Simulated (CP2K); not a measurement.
# Inner-shell spectrum of 2-acetylpyridine, part 2 of 2

Where do the core excitations of 2-acetylpyridine lie (C K edge), and which settings decide that?

CP2K 2026.2; core excitations of 2-acetylpyridine by linear-response TDDFT with core-valence separation.

So far. Step 2 (Geometry): The optimisation converged. Bond lengths (Å): C1–C2 1.508, C2–O3 1.231, C2–C4 1.509, C4–C5 1.402, C4–N9 1.349, C5–C6 1.393, C6–C7 1.397, C7–C8 1.399, C8–N9 1.342, C–H 1.089 to 1.099.

### Step 3. C K edge, PBEh(45%), aug-cc-pVDZ (continued)

Level of this step: core excitations by linear-response TDDFT with core-valence separation, all-electron GAPW, PBEh(45%) (CP2K).

270 basis functions. The leading line of an atom is its first one with 35 % of the strongest within 2.5 eV of its lowest line over the strength cut. The first lines with a strength over 0.0015, states within 0.01 eV together:

| atom | energy (eV) | states | strength, one atom |
| --- | --- | --- | --- |
| C1 (bonded to C and 3 H) | 283.98 | 1 | 0.0042 |
|  | 284.52 | 1 | 0.0156 |
|  | 284.79 | 1 | 0.0187 |
|  | 285.12 | 2 | 0.0075 |
|  | 285.57 | 1 | 0.0019 |
|  | 285.92 | 1 | 0.0019 |
|  | 286.25 | 1 | 0.0052 |
| C2 (bonded to 2 C and O) | 281.66 | 1 | 0.0628 |
|  | 286.05 | 1 | 0.0041 |
|  | 286.55 | 1 | 0.0082 |
|  | 288.26 | 1 | 0.0024 |
|  | 288.51 | 1 | 0.0023 |
|  | 289.11 | 1 | 0.0020 |
|  | 289.26 | 1 | 0.0031 |
| C4 (bonded to 2 C and N) | 281.45 | 1 | 0.0411 |
|  | 285.10 | 1 | 0.0185 |
|  | 288.18 | 1 | 0.0029 |
|  | 288.37 | 1 | 0.0092 |
|  | 288.57 | 1 | 0.0094 |
|  | 288.65 | 1 | 0.0015 |
|  | 288.97 | 2 | 0.0024 |
| C5 (bonded to 2 C and H) | 280.93 | 1 | 0.0506 |
|  | 282.47 | 1 | 0.0015 |
|  | 284.86 | 1 | 0.0065 |
|  | 285.67 | 1 | 0.0046 |
|  | 286.17 | 1 | 0.0025 |
|  | 286.29 | 1 | 0.0032 |
|  | 287.16 | 1 | 0.0029 |
| C6 (bonded to 2 C and H) | 281.16 | 1 | 0.0536 |
|  | 284.77 | 1 | 0.0120 |
|  | 285.92 | 1 | 0.0026 |
|  | 286.01 | 1 | 0.0046 |
|  | 286.45 | 1 | 0.0017 |
|  | 286.60 | 1 | 0.0015 |
|  | 287.21 | 1 | 0.0020 |
| C7 (bonded to 2 C and H) | 281.09 | 1 | 0.0487 |
|  | 284.53 | 1 | 0.0123 |
|  | 285.58 | 1 | 0.0091 |
|  | 285.82 | 1 | 0.0025 |
|  | 287.23 | 1 | 0.0048 |
|  | 288.26 | 2 | 0.0022 |
|  | 288.66 | 1 | 0.0037 |

On this uncorrected scale the thresholds (GW2X ionisation energy less its shift, from the run below) lie at C1 285.8, C2 288.6, C4 287.4, C5 286.6, C6 287.0 and C7 286.8 eV; lines above them are discretised continuum.

Broadened with Gaussians of full width 0.5 eV, alike atoms added (oscillator strength per eV; rows of zeros left out):

| E (eV) | sum | C1 | C2 | C4 |
| --- | --- | --- | --- | --- |
| 280.25 | 0.001 | 0.000 | 0.000 | 0.000 |
| 280.50 | 0.015 | 0.000 | 0.000 | 0.000 |
| 280.75 | 0.108 | 0.000 | 0.000 | 0.000 |
| 281.00 | 0.257 | 0.000 | 0.001 | 0.009 |
| 281.25 | 0.261 | 0.000 | 0.019 | 0.050 |
| 281.50 | 0.210 | 0.000 | 0.090 | 0.074 |
| 281.75 | 0.138 | 0.000 | 0.107 | 0.028 |
| 282.00 | 0.036 | 0.000 | 0.032 | 0.003 |
| 282.25 | 0.004 | 0.000 | 0.002 | 0.000 |
| 282.50 | 0.003 | 0.000 | 0.000 | 0.000 |
| 282.75 | 0.002 | 0.000 | 0.000 | 0.000 |
| 283.00 | 0.003 | 0.000 | 0.000 | 0.000 |
| 283.25 | 0.001 | 0.000 | 0.000 | 0.000 |
| 283.50 | 0.001 | 0.001 | 0.000 | 0.000 |
| 283.75 | 0.006 | 0.006 | 0.000 | 0.000 |
| 284.00 | 0.011 | 0.010 | 0.000 | 0.000 |
| 284.25 | 0.029 | 0.018 | 0.000 | 0.000 |
| 284.50 | 0.080 | 0.044 | 0.000 | 0.001 |
| 284.75 | 0.109 | 0.054 | 0.000 | 0.009 |
| 285.00 | 0.092 | 0.036 | 0.000 | 0.031 |
| 285.25 | 0.055 | 0.017 | 0.000 | 0.027 |
| 285.50 | 0.040 | 0.007 | 0.000 | 0.006 |
| 285.75 | 0.046 | 0.006 | 0.003 | 0.001 |
| 286.00 | 0.051 | 0.010 | 0.008 | 0.001 |
| 286.25 | 0.060 | 0.023 | 0.011 | 0.001 |
| 286.50 | 0.066 | 0.029 | 0.016 | 0.002 |
| 286.75 | 0.055 | 0.029 | 0.010 | 0.003 |
| 287.00 | 0.069 | 0.044 | 0.002 | 0.004 |
| 287.25 | 0.096 | 0.060 | 0.001 | 0.005 |
| 287.50 | 0.082 | 0.045 | 0.000 | 0.003 |
| 287.75 | 0.060 | 0.022 | 0.001 | 0.002 |
| 288.00 | 0.062 | 0.013 | 0.004 | 0.009 |
| 288.25 | 0.079 | 0.010 | 0.008 | 0.027 |
| 288.50 | 0.081 | 0.007 | 0.007 | 0.036 |

### Step 4. GW2X correction, C K edge

Changed: GW2X switched on. The orbitals of the earlier run with this functional and basis are copied in, so most of the SCF is skipped.

run.inp reads:

```
&GLOBAL
  PROJECT mol
  RUN_TYPE ENERGY
  PRINT_LEVEL LOW
  PREFERRED_DIAG_LIBRARY SCALAPACK
&END GLOBAL
&FORCE_EVAL
  &DFT
    BASIS_SET_FILE_NAME EMSL_BASIS_SETS
    POTENTIAL_FILE_NAME POTENTIAL
    AUTO_BASIS RI_XAS MEDIUM
    CHARGE 0
    &MGRID
      CUTOFF 300
      REL_CUTOFF 50
      NGRIDS 5
    &END MGRID
    &QS
      METHOD GAPW
    &END QS
    &POISSON
      PERIODIC NONE
      PSOLVER WAVELET
    &END POISSON
    &SCF
      SCF_GUESS RESTART
      EPS_SCF 1.0E-07
      MAX_SCF 60
    &END SCF
    &XC
      &XC_FUNCTIONAL
        &HYB_GGA_XC_PBEH
          _BETA 0.45
        &END HYB_GGA_XC_PBEH
      &END XC_FUNCTIONAL
      &HF
        FRACTION 0.45
        &MEMORY
          MAX_MEMORY 4800
        &END MEMORY
      &END HF
    &END XC
    &XAS_TDP
      &DONOR_STATES
        DEFINE_EXCITED BY_INDEX
        ATOM_LIST 1 2 4 5 6 7
        STATE_TYPES 1s 1s 1s 1s 1s 1s
        N_SEARCH 9
        LOCALIZE
      &END DONOR_STATES
      TAMM_DANCOFF T
      N_EXCITED 30
      GRID C 150 200
      &KERNEL
        RI_REGION 3
        &XC_FUNCTIONAL
          &HYB_GGA_XC_PBEH
            _BETA 0.45
          &END HYB_GGA_XC_PBEH
        &END XC_FUNCTIONAL
        &EXACT_EXCHANGE
          FRACTION 0.45
        &END EXACT_EXCHANGE
      &END KERNEL
      &GW2X
      &END GW2X
    &END XAS_TDP
    &LOCALIZE
    &END LOCALIZE
  &END DFT
  &SUBSYS
    &CELL
      ABC 16 16 16
      PERIODIC NONE
    &END CELL
    &TOPOLOGY
      &CENTER_COORDINATES
      &END CENTER_COORDINATES
    &END TOPOLOGY
    &COORD
      C    -2.558593    0.812896    0.393925
      C    -1.739524   -0.387458   -0.008430
      O    -2.250622   -1.468625   -0.301641
      C    -0.239743   -0.227645   -0.048291
      C     0.561333   -1.322166   -0.402006
      C     1.943004   -1.152279   -0.441729
      C     2.472289    0.101333   -0.124601
      C     1.591754    1.133228    0.217991
      N     0.258208    0.988215    0.258113
      H    -3.619487    0.546132    0.388289
      H    -2.252536    1.170921    1.386706
      H    -2.365246    1.647699   -0.294182
      H     0.080689   -2.270533   -0.636784
      H     2.598339   -1.979314   -0.715469
      H     3.546622    0.282193   -0.142663
      H     1.973511    2.125404    0.470772
    &END COORD
    &KIND C
      BASIS_SET aug-cc-pVDZ
      POTENTIAL ALL
    &END KIND
    &KIND O
      BASIS_SET aug-cc-pVDZ
      POTENTIAL ALL
    &END KIND
    &KIND N
      BASIS_SET aug-cc-pVDZ
      POTENTIAL ALL
    &END KIND
    &KIND H
      BASIS_SET aug-cc-pVDZ
      POTENTIAL ALL
    &END KIND
  &END SUBSYS
&END FORCE_EVAL
```

The run is started by

```sh
$ OMP_NUM_THREADS=2 cp2k.psmp -i run.inp -o run.out
```

Numbers of over 12 decimals in the logs are rounded to 6 here.

Output:

```text
 [... SCF ...]
 Total energy:                                              -400.546214
 [...]
  # Start of calculations for donor state of type 1s for atom   5 of kind C
    The following localized MO(s) have been associated with the donor state(s)
    based on the overlap with the components of a minimal STO basis:
                                             Spin   MO index     overlap(sum)
                                                1          8          0.97535
    The next best overlap for spin 1 is 0.00000 for MO with index    1
    Mulliken population analysis retricted to the associated MO(s) yields:
                                                  Spin  MO index     charge
                                                     1         8      0.973
    - GW2X correction for donor MO with spin  1 and MO index    8:
                             iteration                convergence (eV)
                                     1                       11.100973
                                     2                        2.192231
                                     3                        0.032253
                                     4                        0.000006
      Final GW2X shift for this donor MO (eV):   5.781398
    Calculations done:
    First singlet XAS excitation energy (eV):                286.710379
    Ionization potentials for XPS (GW2X):                    292.429368
  # Start of calculations for donor state of type 1s for atom   7 of kind C
    The following localized MO(s) have been associated with the donor state(s)
    based on the overlap with the components of a minimal STO basis:
                                             Spin   MO index     overlap(sum)
                                                1          7          0.97868
    The next best overlap for spin 1 is 0.00000 for MO with index    1
    Mulliken population analysis retricted to the associated MO(s) yields:
                                                  Spin  MO index     charge
                                                     1         7      0.977
    - GW2X correction for donor MO with spin  1 and MO index    7:
                             iteration                convergence (eV)
[...]
Final GW2X shift for this donor MO (eV):   5.762516
    Calculations done:
    First singlet XAS excitation energy (eV):                286.855019
    Ionization potentials for XPS (GW2X):                    292.541737
  # Computing the RI 3-center Exchange integrals for batch    2(/   3) of 2 atoms of kind: C
  # Start of calculations for donor state of type 1s for atom   4 of kind C
    The following localized MO(s) have been associated with the donor state(s)
    based on the overlap with the components of a minimal STO basis:
                                             Spin   MO index     overlap(sum)
[...]
The following localized MO(s) have been associated with the donor state(s)
    based on the overlap with the components of a minimal STO basis:
                                             Spin   MO index     overlap(sum)
[...]
The next best overlap for spin 1 is 0.00000 for MO with index    1
    Mulliken population analysis retricted to the associated MO(s) yields:
                                                  Spin  MO index     charge
[...]
- GW2X correction for donor MO with spin  1 and MO index    6:
                             iteration                convergence (eV)
[...]
Final GW2X shift for this donor MO (eV):   5.895814
    Calculations done:
    First singlet XAS excitation energy (eV):                287.057060
    Ionization potentials for XPS (GW2X):                    292.860909
  # Computing the RI 3-center Exchange integrals for batch    3(/   3) of 2 atoms of kind: C
  # Start of calculations for donor state of type 1s for atom   1 of kind C
    The following localized MO(s) have been associated with the donor state(s)
    based on the overlap with the components of a minimal STO basis:
                                             Spin   MO index     overlap(sum)
[...]
The next best overlap for spin 1 is 0.00000 for MO with index    1
    Mulliken population analysis retricted to the associated MO(s) yields:
                                                  Spin  MO index     charge
[...]
- GW2X correction for donor MO with spin  1 and MO index    9:
                             iteration                convergence (eV)
[...]
Final GW2X shift for this donor MO (eV):   6.391781
    Calculations done:
    First singlet XAS excitation energy (eV):                288.243513
    Ionization potentials for XPS (GW2X):                    292.230299
  # Start of calculations for donor state of type 1s for atom   2 of kind C
    The following localized MO(s) have been associated with the donor state(s)
    based on the overlap with the components of a minimal STO basis:
                                             Spin   MO index     overlap(sum)
                                                1          3          0.98974
    The next best overlap for spin 1 is 0.00000 for MO with index    1
    Mulliken population analysis retricted to the associated MO(s) yields:
                                                  Spin  MO index     charge
                                                     1         3      0.989
    - GW2X correction for donor MO with spin  1 and MO index    3:
                             iteration                convergence (eV)
[...]
3                        0.011943
                                     4                        0.000001
      Final GW2X shift for this donor MO (eV):   6.383674
    Calculations done:
    First singlet XAS excitation energy (eV):                288.041165
    Ionization potentials for XPS (GW2X):                    295.019094
  !===========================================================================!
  !     End of TDDFPT driven X-rays absorption spectroscopy calculations      !
  !===========================================================================!
 ENERGY| Total FORCE_EVAL ( QS ) energy [hartree]           -398.494381
```

The job ended after 2.7 min (2 threads of Arm Neoverse N1, shared host; peak memory 5 GiB).

The closing ENERGY line (-398.494 Ha) differs from the SCF total energy (-400.546 Ha); it is printed after the GW2X step and isn't used here.

Against PBEh(45%) in aug-cc-pVDZ, the leading lines move by +6.39 eV (C1, to 290.91), +6.38 eV (C2, to 288.04), +5.48 eV (C4, to 286.93), +5.78 eV (C5, to 286.71), +5.90 eV (C6, to 287.06) and +5.77 eV (C7, to 286.86).

| atom | GW2X shift (eV) | core ionisation energy (eV) | leading line (eV) | term value (eV) |
| --- | --- | --- | --- | --- |
| C1 | 6.39 | 292.23 | 290.91 | 1.32 |
| C2 | 6.38 | 295.02 | 288.04 | 6.98 |
| C4 | 5.48 | 292.92 | 286.93 | 5.99 |
| C5 | 5.78 | 292.43 | 286.71 | 5.72 |
| C6 | 5.90 | 292.86 | 287.06 | 5.80 |
| C7 | 5.76 | 292.54 | 286.86 | 5.68 |

### Step 5. Another basis, C K edge

Changed: basis from aug-cc-pVDZ to 6-31G*.

run.inp reads:

```
&GLOBAL
  PROJECT mol
  RUN_TYPE ENERGY
  PRINT_LEVEL LOW
  PREFERRED_DIAG_LIBRARY SCALAPACK
&END GLOBAL
&FORCE_EVAL
  &DFT
    BASIS_SET_FILE_NAME EMSL_BASIS_SETS
    POTENTIAL_FILE_NAME POTENTIAL
    AUTO_BASIS RI_XAS MEDIUM
    CHARGE 0
    &MGRID
      CUTOFF 300
      REL_CUTOFF 50
      NGRIDS 5
    &END MGRID
    &QS
      METHOD GAPW
    &END QS
    &POISSON
      PERIODIC NONE
      PSOLVER WAVELET
    &END POISSON
    &SCF
      SCF_GUESS ATOMIC
      EPS_SCF 1.0E-07
      MAX_SCF 60
    &END SCF
    &XC
      &XC_FUNCTIONAL
        &HYB_GGA_XC_PBEH
          _BETA 0.45
        &END HYB_GGA_XC_PBEH
      &END XC_FUNCTIONAL
      &HF
        FRACTION 0.45
        &MEMORY
          MAX_MEMORY 4800
        &END MEMORY
      &END HF
    &END XC
    &XAS_TDP
      &DONOR_STATES
        DEFINE_EXCITED BY_INDEX
        ATOM_LIST 1 2 4 5 6 7
        STATE_TYPES 1s 1s 1s 1s 1s 1s
        N_SEARCH 9
        LOCALIZE
      &END DONOR_STATES
      TAMM_DANCOFF T
      N_EXCITED 30
      GRID C 150 200
      &KERNEL
        RI_REGION 3
        &XC_FUNCTIONAL
          &HYB_GGA_XC_PBEH
            _BETA 0.45
          &END HYB_GGA_XC_PBEH
        &END XC_FUNCTIONAL
        &EXACT_EXCHANGE
          FRACTION 0.45
        &END EXACT_EXCHANGE
      &END KERNEL
    &END XAS_TDP
    &LOCALIZE
    &END LOCALIZE
  &END DFT
  &SUBSYS
    &CELL
      ABC 16 16 16
      PERIODIC NONE
    &END CELL
    &TOPOLOGY
      &CENTER_COORDINATES
      &END CENTER_COORDINATES
    &END TOPOLOGY
    &COORD
      C    -2.558593    0.812896    0.393925
      C    -1.739524   -0.387458   -0.008430
      O    -2.250622   -1.468625   -0.301641
      C    -0.239743   -0.227645   -0.048291
      C     0.561333   -1.322166   -0.402006
      C     1.943004   -1.152279   -0.441729
      C     2.472289    0.101333   -0.124601
      C     1.591754    1.133228    0.217991
      N     0.258208    0.988215    0.258113
      H    -3.619487    0.546132    0.388289
      H    -2.252536    1.170921    1.386706
      H    -2.365246    1.647699   -0.294182
      H     0.080689   -2.270533   -0.636784
      H     2.598339   -1.979314   -0.715469
      H     3.546622    0.282193   -0.142663
      H     1.973511    2.125404    0.470772
    &END COORD
    &KIND C
      BASIS_SET 6-31G*
      POTENTIAL ALL
    &END KIND
    &KIND O
      BASIS_SET 6-31G*
      POTENTIAL ALL
    &END KIND
    &KIND N
      BASIS_SET 6-31G*
      POTENTIAL ALL
    &END KIND
    &KIND H
      BASIS_SET 6-31G*
      POTENTIAL ALL
    &END KIND
  &END SUBSYS
&END FORCE_EVAL
```

Output:

```text
 [... SCF ...]
 Total energy:                                              -400.490317
 [...]
  # Start of calculations for donor state of type 1s for atom   5 of kind C
    The following localized MO(s) have been associated with the donor state(s)
    based on the overlap with the components of a minimal STO basis:
                                             Spin   MO index     overlap(sum)
                                                1          8          0.99735
[...]
Mulliken population analysis retricted to the associated MO(s) yields:
                                                  Spin  MO index     charge
                                                     1         3      1.000
    Calculations done:
    First singlet XAS excitation energy (eV):                281.673806
  !===========================================================================!
  !     End of TDDFPT driven X-rays absorption spectroscopy calculations      !
  !===========================================================================!
 ENERGY| Total FORCE_EVAL ( QS ) energy [hartree]           -400.490317
```

The job ended after 2.7 min (2 threads; peak memory 2.4 GiB; 4.4 min of CPU time).

Against PBEh(45%) in aug-cc-pVDZ, the leading lines move by +1.05 eV (C1, to 285.57), +0.01 eV (C2, to 281.67), +0.02 eV (C4, to 281.47), +0.04 eV (C5, to 280.97), +0.04 eV (C6, to 281.20) and +0.03 eV (C7, to 281.12); the strength of C1's goes from 0.0156 to 0.0263. The next line of C1 over the strength cut lies 0.21 eV higher, against 0.27.

| atom | energy (eV) | states | strength, one atom |
| --- | --- | --- | --- |
| C1 (bonded to C and 3 H) | 284.69 | 1 | 0.0092 |
|  | 285.57 | 1 | 0.0263 |
|  | 285.78 | 1 | 0.0335 |
|  | 286.35 | 1 | 0.0401 |
| C2 (bonded to 2 C and O) | 281.67 | 1 | 0.0621 |
|  | 286.19 | 1 | 0.0050 |
|  | 286.62 | 1 | 0.0074 |
|  | 289.76 | 1 | 0.0160 |
| C4 (bonded to 2 C and N) | 281.47 | 1 | 0.0404 |
|  | 285.22 | 1 | 0.0182 |
|  | 288.10 | 1 | 0.0144 |
|  | 288.88 | 1 | 0.0121 |
| C5 (bonded to 2 C and H) | 280.97 | 1 | 0.0499 |
|  | 282.55 | 1 | 0.0016 |
|  | 286.27 | 1 | 0.0238 |
|  | 288.27 | 1 | 0.0076 |
| C6 (bonded to 2 C and H) | 281.20 | 1 | 0.0527 |
|  | 285.98 | 1 | 0.0267 |
|  | 286.20 | 1 | 0.0039 |
|  | 289.09 | 1 | 0.0056 |
| C7 (bonded to 2 C and H) | 281.12 | 1 | 0.0480 |
|  | 285.78 | 2 | 0.0353 |
|  | 288.40 | 1 | 0.0022 |
|  | 288.86 | 1 | 0.0046 |

### Step 6. The C K edge level by level

| level | exact exchange (%) | C1 (eV) | C2 (eV) | C4 (eV) | C5 (eV) | C6 (eV) | C7 (eV) |
| --- | --- | --- | --- | --- | --- | --- | --- |
| PBEh(45%) | 45 | 284.52* | 281.66 | 281.45 | 280.93 | 281.16 | 281.09 |
| PBEh(45%) + GW2X | 45 | 290.91* | 288.04 | 286.93 | 286.71 | 287.06 | 286.86 |

Leading lines; a star marks one with a weaker line over the strength cut below it.

### Step 7. Summary of results

```
C 1s ionisation energy, PBEh(45%) + GW2X  : C1 292.23, C2 295.02, C4 292.92, C5 292.43, C6 292.86 and C7 292.54 eV
C K edge, leading lines, PBEh(45%) + GW2X : C1 290.91 eV, C2 288.04 eV, C4 286.93 eV, C5 286.71 eV, C6 287.06 eV and C7 286.86 eV
```

What this shows: At PBEh(45%) + GW2X the leading lines run from C5 (bonded to 2 C and H) to C1 (bonded to C and 3 H) over 4.20 eV. Not shown: PBE at the C K edge, which gave a spurious low root or one that runs against the share of exact exchange. Lines are vertical, at one geometry, with no vibrational structure. GW2X ionisation energies and lines can be off by 1 to 2 eV either way, and a good line position may hide errors that cancel. These values hold no scalar relativity, about 0.1 eV for C 1s. Rydberg lines, and the discretised continuum above threshold, depend on the basis and the box.

[Banner, clock and machine lines of the logs are left out without a mark of their own.]

[Logs are printed without paths, hosts, clocks, repeated set-up lines and the standing remarks that a program may print on its own settings, such as how far it seeks lower states.]

[Hosts, paths, dates, database ids (printed as entryN), source tags and the programs' standing remarks are cut or masked in the printed files.]
